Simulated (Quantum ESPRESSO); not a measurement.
# Carriers in AlP, part 2 of 5

How do electrons and holes move in AlP? Find the band edges, their curvature and the transport coefficients against doping.

Quantum ESPRESSO 7.5; DFT PBEsol, scalar-relativistic, plane waves, GBRV ultrasoft pseudopotentials.

So far, gap on the ground-state mesh (eV): step 2 (a first look on a coarse mesh) 1.44.

The structure was built from a prototype and need not be the compound's stable phase.

## (3) Relaxing the structure

Gaps and masses hang on the geometry, which is therefore relaxed at this level first.

Input file relax.in:

```
&control
   calculation = 'vc-relax'
   prefix = 'x'
   outdir = './tmp'
   pseudo_dir = './pseudo'
   tprnfor = .true.
   tstress = .true.
   forc_conv_thr = 2.0d-05
   etot_conv_thr = 1.0d-07
   nstep = 40
/
&system
   ibrav = 0
   nat = 2
   ntyp = 2
   ecutwfc = 40.0
   ecutrho = 240.0
   occupations = 'fixed'
   nbnd = 6
/
&electrons
   conv_thr = 1.0d-11
   mixing_beta = 0.7
   electron_maxstep = 100
/
&ions
/
&cell
   press_conv_thr = 0.1
/
ATOMIC_SPECIES
 Al     26.9815  Al.upf
 P      30.9738  P.upf
CELL_PARAMETERS angstrom
     0.000000000    2.731500000    2.731500000
     2.731500000    0.000000000    2.731500000
     2.731500000    2.731500000    0.000000000
ATOMIC_POSITIONS crystal
 Al     0.000000000   0.000000000   0.000000000
 P      0.250000000   0.250000000   0.250000000
K_POINTS automatic
 8 8 8 0 0 0
```

On the command line:

```
> OMP_NUM_THREADS=1 mpirun -n 4 pw.x -nk 4 -in relax.in > relax.out
```

The program printed:

```text
[banner, memory and clock lines left out]
Program PWSCF v.7.5

     Message from routine setup:
     using ibrav=0 with symmetry is DISCOURAGED, use correct ibrav instead

     G-vector sticks info

     bravais-lattice index     =            0
     lattice parameter (alat)  =       7.2999  a.u.
     unit-cell volume          =     275.0618 (a.u.)^3
     number of atoms/cell      =            2
     number of atomic types    =            2
     number of electrons       =         8.00
     number of Kohn-Sham states=            6
     kinetic-energy cutoff     =      40.0000  Ry
     charge density cutoff     =     240.0000  Ry
     scf convergence threshold =      1.0E-11
     mixing beta               =       0.7000
     number of iterations used =            8  plain     mixing
     energy convergence thresh.=      1.0E-07
     force convergence thresh. =      2.0E-05
     press convergence thresh. =      1.0E-01
     Exchange-correlation= SLA  PW   PSX  PSC
                           (   1   4  10   8   0   0   0)
     nstep                     =           40

     celldm(1)=   7.299869  celldm(2)=   0.000000  celldm(3)=   0.000000
     celldm(4)=   0.000000  celldm(5)=   0.000000  celldm(6)=   0.000000

     crystal axes: (cart. coord. in units of alat)
               a(1) = (   0.000000   0.707107   0.707107 )
               a(2) = (   0.707107   0.000000   0.707107 )
               a(3) = (   0.707107   0.707107   0.000000 )

     reciprocal axes: (cart. coord. in units 2 pi/alat)
               b(1) = ( -0.707107  0.707107  0.707107 )
               b(2) = (  0.707107 -0.707107  0.707107 )
               b(3) = (  0.707107  0.707107 -0.707107 )

     PseudoPot. # 1 for Al read from file:
     ./pseudo/Al.upf
     Pseudo is Ultrasoft + core correction, Zval =  3.0
     Using radial grid of  893 points,  3 beta functions with:
                l(1) =   0
                l(2) =   1
                l(3) =   2
     Q(r) pseudized with  8 coefficients,  rinner =    0.900   0.900   0.900
                                                       0.900   0.900

     PseudoPot. # 2 for P  read from file:
     ./pseudo/P.upf
     Pseudo is Ultrasoft + core correction, Zval =  5.0
     Using radial grid of  903 points,  6 beta functions with:
                l(1) =   0
                l(2) =   0
                l(3) =   1
                l(4) =   1
                l(5) =   2
                l(6) =   2
     Q(r) pseudized with  8 coefficients,  rinner =    1.300   1.300   1.300
                                                       1.300   1.300

     atomic species   valence    mass     pseudopotential
     Al                3.00    26.98150     Al( 1.00)
     P                 5.00    30.97380     P ( 1.00)

     24 Sym. Ops. (no inversion) found

   Cartesian axes

     site n.     atom                  positions (alat units)
         1        Al     tau(   1) = (   0.0000000   0.0000000   0.0000000  )
         2        P      tau(   2) = (   0.3535534   0.3535534   0.3535534  )

     number of k points=    29
                       cart. coord. in units 2pi/alat
        k(    1) = (   0.0000000   0.0000000   0.0000000), wk =   0.0039062
        k(    2) = (   0.0883883   0.0883883  -0.0883883), wk =   0.0312500
        k(    3) = (   0.1767767   0.1767767  -0.1767767), wk =   0.0312500
        k(    4) = (   0.2651650   0.2651650  -0.2651650), wk =   0.0312500
        k(    5) = (  -0.3535534  -0.3535534   0.3535534), wk =   0.0156250
        k(    6) = (   0.1767767   0.0000000   0.0000000), wk =   0.0234375
        k(    7) = (   0.2651650   0.0883883  -0.0883883), wk =   0.0937500
        k(    8) = (   0.3535534   0.1767767  -0.1767767), wk =   0.0937500
        k(    9) = (  -0.2651650  -0.4419417   0.4419417), wk =   0.0937500
        k(   10) = (  -0.1767767  -0.3535534   0.3535534), wk =   0.0937500
        k(   11) = (  -0.0883883  -0.2651650   0.2651650), wk =   0.0937500
        k(   12) = (   0.0000000  -0.1767767   0.1767767), wk =   0.0468750
        k(   13) = (   0.3535534   0.0000000   0.0000000), wk =   0.0234375
        k(   14) = (   0.4419417   0.0883883  -0.0883883), wk =   0.0937500
        k(   15) = (  -0.1767767  -0.5303301   0.5303301), wk =   0.0937500
        k(   16) = (  -0.0883883  -0.4419417   0.4419417), wk =   0.0937500
[...]
Dense  grid:    17153 G-vectors     FFT dimensions: (  36,  36,  36)

     Smooth grid:     9377 G-vectors     FFT dimensions: (  30,  30,  30)

     Initial potential from superposition of free atoms

     starting charge       7.9975, renormalised to       8.0000
     Starting wfcs are    8 randomized atomic wfcs

     per-process dynamical memory:    22.4 Mb

     Self-consistent Calculation

     iteration #  1     ecut=    40.00 Ry     beta= 0.70
     Davidson diagonalization with overlap
     ethr =  1.00E-02,  avg # of iterations =  3.4

     total energy              =     -22.20749412 Ry
     estimated scf accuracy    <       0.08598021 Ry

     iteration #  2     ecut=    40.00 Ry     beta= 0.70
     Davidson diagonalization with overlap
     ethr =  1.07E-03,  avg # of iterations =  2.1

     total energy              =     -22.22532549 Ry
     estimated scf accuracy    <       0.01253763 Ry

     iteration #  3     ecut=    40.00 Ry     beta= 0.70
     Davidson diagonalization with overlap
     ethr =  1.57E-04,  avg # of iterations =  2.8

     total energy              =     -22.22733149 Ry
     estimated scf accuracy    <       0.00041979 Ry

     iteration #  4     ecut=    40.00 Ry     beta= 0.70
     Davidson diagonalization with overlap
     ethr =  5.25E-06,  avg # of iterations =  4.5

     total energy              =     -22.22737007 Ry
     estimated scf accuracy    <       0.00004494 Ry

     iteration #  5     ecut=    40.00 Ry     beta= 0.70
     Davidson diagonalization with overlap
     ethr =  5.62E-07,  avg # of iterations =  4.6

     total energy              =     -22.22739272 Ry
     estimated scf accuracy    <       0.00000131 Ry

     iteration #  6     ecut=    40.00 Ry     beta= 0.70
     Davidson diagonalization with overlap
     ethr =  1.63E-08,  avg # of iterations =  4.8

     total energy              =     -22.22739439 Ry
     estimated scf accuracy    <       0.00000004 Ry

     iteration #  7     ecut=    40.00 Ry     beta= 0.70
     Davidson diagonalization with overlap
     ethr =  4.77E-10,  avg # of iterations =  3.8

     total energy              =     -22.22739444 Ry
     estimated scf accuracy    <          3.0E-09 Ry

     iteration #  8     ecut=    40.00 Ry     beta= 0.70
[...]
Pseudo is Ultrasoft + core correction, Zval =  3.0
     Using radial grid of  893 points,  3 beta functions with:
                l(1) =   0
                l(2) =   1
                l(3) =   2
     Q(r) pseudized with  8 coefficients,  rinner =    0.900   0.900   0.900
                                                       0.900   0.900

     PseudoPot. # 2 for P  read from file:
     ./pseudo/P.upf
     Pseudo is Ultrasoft + core correction, Zval =  5.0
     Using radial grid of  903 points,  6 beta functions with:
                l(1) =   0
                l(2) =   0
                l(3) =   1
                l(4) =   1
                l(5) =   2
                l(6) =   2
     Q(r) pseudized with  8 coefficients,  rinner =    1.300   1.300   1.300
                                                       1.300   1.300

     atomic species   valence    mass     pseudopotential
     Al                3.00    26.98150     Al( 1.00)
     P                 5.00    30.97380     P ( 1.00)

     24 Sym. Ops. (no inversion) found

   Cartesian axes

     site n.     atom                  positions (alat units)
         1        Al     tau(   1) = (  -0.0000000  -0.0000000   0.0000000  )
         2        P      tau(   2) = (   0.3538491   0.3538491   0.3538491  )

     number of k points=    29
                       cart. coord. in units 2pi/alat
[...]
k(   22) = (   0.3532579   0.1766290   0.0000000), wk =   0.0937500
        k(   23) = (  -0.2649434  -0.4415724   0.6182014), wk =   0.1875000
        k(   24) = (  -0.1766290  -0.3532579   0.5298869), wk =   0.0937500
        k(   25) = (  -0.1766290  -0.5298869   0.7065158), wk =   0.0937500
        k(   26) = (  -0.0883145  -0.4415724   0.6182014), wk =   0.1875000
        k(   27) = (   0.0000000  -0.3532579   0.5298869), wk =   0.0937500
        k(   28) = (  -0.7065158   0.1766290  -0.0000000), wk =   0.0468750
        k(   29) = (  -0.7065158   0.3532579   0.0000000), wk =   0.0234375

     Dense  grid:    17261 G-vectors     FFT dimensions: (  40,  40,  40)

     Smooth grid:     9409 G-vectors     FFT dimensions: (  30,  30,  30)

     Initial potential from superposition of free atoms

     starting charge       7.9975, renormalised to       8.0000
     Starting wfcs are    8 randomized atomic wfcs

     per-process dynamical memory:    36.6 Mb

     Self-consistent Calculation

[...]
total energy              =     -22.22538263 Ry
[...]
iteration #  3     ecut=    40.00 Ry     beta= 0.70
     Davidson diagonalization with overlap
     ethr =  1.48E-04,  avg # of iterations =  2.0

     total energy              =     -22.22737799 Ry
     estimated scf accuracy    <       0.00033093 Ry

     iteration #  4     ecut=    40.00 Ry     beta= 0.70
     Davidson diagonalization with overlap
     ethr =  4.14E-06,  avg # of iterations =  3.0

     total energy              =     -22.22739396 Ry
     estimated scf accuracy    <       0.00001443 Ry

     iteration #  5     ecut=    40.00 Ry     beta= 0.70
     Davidson diagonalization with overlap
     ethr =  1.80E-07,  avg # of iterations =  2.7

     total energy              =     -22.22739915 Ry
     estimated scf accuracy    <       0.00000010 Ry

     iteration #  6     ecut=    40.00 Ry     beta= 0.70
     Davidson diagonalization with overlap
     ethr =  1.25E-09,  avg # of iterations =  6.9

     total energy              =     -22.22740016 Ry
     estimated scf accuracy    <          9.7E-09 Ry

     iteration #  7     ecut=    40.00 Ry     beta= 0.70
     Davidson diagonalization with overlap
     ethr =  1.21E-10,  avg # of iterations =  2.8

     total energy              =     -22.22740017 Ry
     estimated scf accuracy    <          4.0E-10 Ry

     iteration #  8     ecut=    40.00 Ry     beta= 0.70
     Davidson diagonalization with overlap
     ethr =  4.97E-12,  avg # of iterations =  3.3

     total energy              =     -22.22740017 Ry
     estimated scf accuracy    <          1.7E-12 Ry

     iteration #  9     ecut=    40.00 Ry     beta= 0.70
     Davidson diagonalization with overlap
     ethr =  1.00E-13,  avg # of iterations =  4.7

     total energy              =     -22.22740017 Ry
     estimated scf accuracy    <          3.7E-13 Ry

     iteration # 10     ecut=    40.00 Ry     beta= 0.70
     Davidson diagonalization with overlap
     ethr =  1.00E-13,  avg # of iterations =  1.0

     End of self-consistent calculation

          k = 0.0000 0.0000 0.0000 (  1243 PWs)   bands (ev):

[...]
k = 0.0883 0.0883-0.0883 (  1203 PWs)   bands (ev):

[...]
k = 0.1766 0.1766-0.1766 (  1179 PWs)   bands (ev):

[...]
k = 0.2649 0.2649-0.2649 (  1170 PWs)   bands (ev):

[...]
k = 0.1766 0.0000-0.0000 (  1195 PWs)   bands (ev):

[...]
k = 0.2649 0.0883-0.0883 (  1181 PWs)   bands (ev):

[...]
k = 0.3533 0.1766-0.1766 (  1174 PWs)   bands (ev):

[...]
k = 0.0000-0.1766 0.1766 (  1187 PWs)   bands (ev):

[...]
k = 0.3533 0.0000-0.0000 (  1174 PWs)   bands (ev):

[...]
k = 0.4416 0.0883-0.0883 (  1181 PWs)   bands (ev):

[...]
k =-0.1766-0.5299 0.5299 (  1172 PWs)   bands (ev):

[...]
k =-0.0883-0.4416 0.4416 (  1175 PWs)   bands (ev):

[...]
k = 0.0000-0.3533 0.3533 (  1171 PWs)   bands (ev):

[...]
k = 0.5299-0.0000 0.0000 (  1190 PWs)   bands (ev):

[...]
k =-0.0883-0.6182 0.6182 (  1176 PWs)   bands (ev):

[...]
k = 0.0000-0.5299 0.5299 (  1172 PWs)   bands (ev):

[...]
k =-0.7065-0.0000 0.0000 (  1162 PWs)   bands (ev):

[...]
k = 0.3533 0.1766 0.0000 (  1179 PWs)   bands (ev):

[...]
k =-0.2649-0.4416 0.6182 (  1177 PWs)   bands (ev):

[...]
k =-0.1766-0.3533 0.5299 (  1176 PWs)   bands (ev):

[...]
k =-0.1766-0.5299 0.7065 (  1183 PWs)   bands (ev):

    -4.6971   0.2832   2.3778   2.8963   7.8102   8.7279

          k =-0.0883-0.4416 0.6182 (  1174 PWs)   bands (ev):

    -4.3354  -0.0674   1.6856   2.7253   8.2060  10.0695

          k = 0.0000-0.3533 0.5299 (  1176 PWs)   bands (ev):

    -4.4607   0.0671   1.5304   3.0554   8.6712  10.4400

          k =-0.7065 0.1766-0.0000 (  1176 PWs)   bands (ev):

    -4.2202  -0.2579   2.2316   2.3723   7.4639   8.4063

          k =-0.7065 0.3533 0.0000 (  1176 PWs)   bands (ev):

    -4.1939  -0.0306   1.7021   2.0521   9.1456  10.7663

     highest occupied, lowest unoccupied level (ev):     4.9217    6.3711

!    total energy              =     -22.22740017 Ry
     estimated scf accuracy    <          3.4E-14 Ry

     The total energy is the sum of the following terms:
     one-electron contribution =       3.49522477 Ry
     hartree contribution      =       1.83178453 Ry
     xc contribution           =     -10.13863735 Ry
     ewald contribution        =     -17.41577211 Ry

     convergence has been achieved in  10 iterations

     Forces acting on atoms (cartesian axes, Ry/au):

     atom    1 type  1   force =     0.00000000    0.00000000   -0.00000000
     atom    2 type  2   force =     0.00000000   -0.00000000   -0.00000000

     Total force =     0.000000     Total SCF correction =     0.000000

     Computing stress (Cartesian axis) and pressure

          total   stress  (Ry/bohr**3)                   (kbar)     P=        0.00
   0.00000001  -0.00000000   0.00000000            0.00       -0.00        0.00
  -0.00000000   0.00000001   0.00000000           -0.00        0.00        0.00
   0.00000000   0.00000000   0.00000001            0.00        0.00        0.00

     XML data file, charge density, pseudopotentials, collected wavefunctions
```

It took 6.4 s on 4 MPI ranks of Intel Xeon 6975P-C (Granite Rapids), shared host; peak memory 0.08 GiB; 24 s of CPU time.

Little changed from the start: no atom moved by 0.005 Å and no cell edge by 0.1 %.

Numbers from this step:

```yaml
free_energy: -302.4192 eV
energy_per_atom: -151.2096 eV
volume_per_atom: 20.43 Å³
pressure: 0 GPa
gap_on_the_ground_state_mesh: 1.449 eV
```

(Part 2 of 5 ends here.)

[Launcher and loader lines and one remark on files are left out of these logs.]

[Logs are printed without paths, hosts, clocks, repeated set-up lines and the standing remarks that a program may print on its own settings, such as how far it seeks lower states.]

[Hosts, paths, dates, database ids (printed as entryN), source tags and the programs' standing remarks are cut or masked in the printed files.]
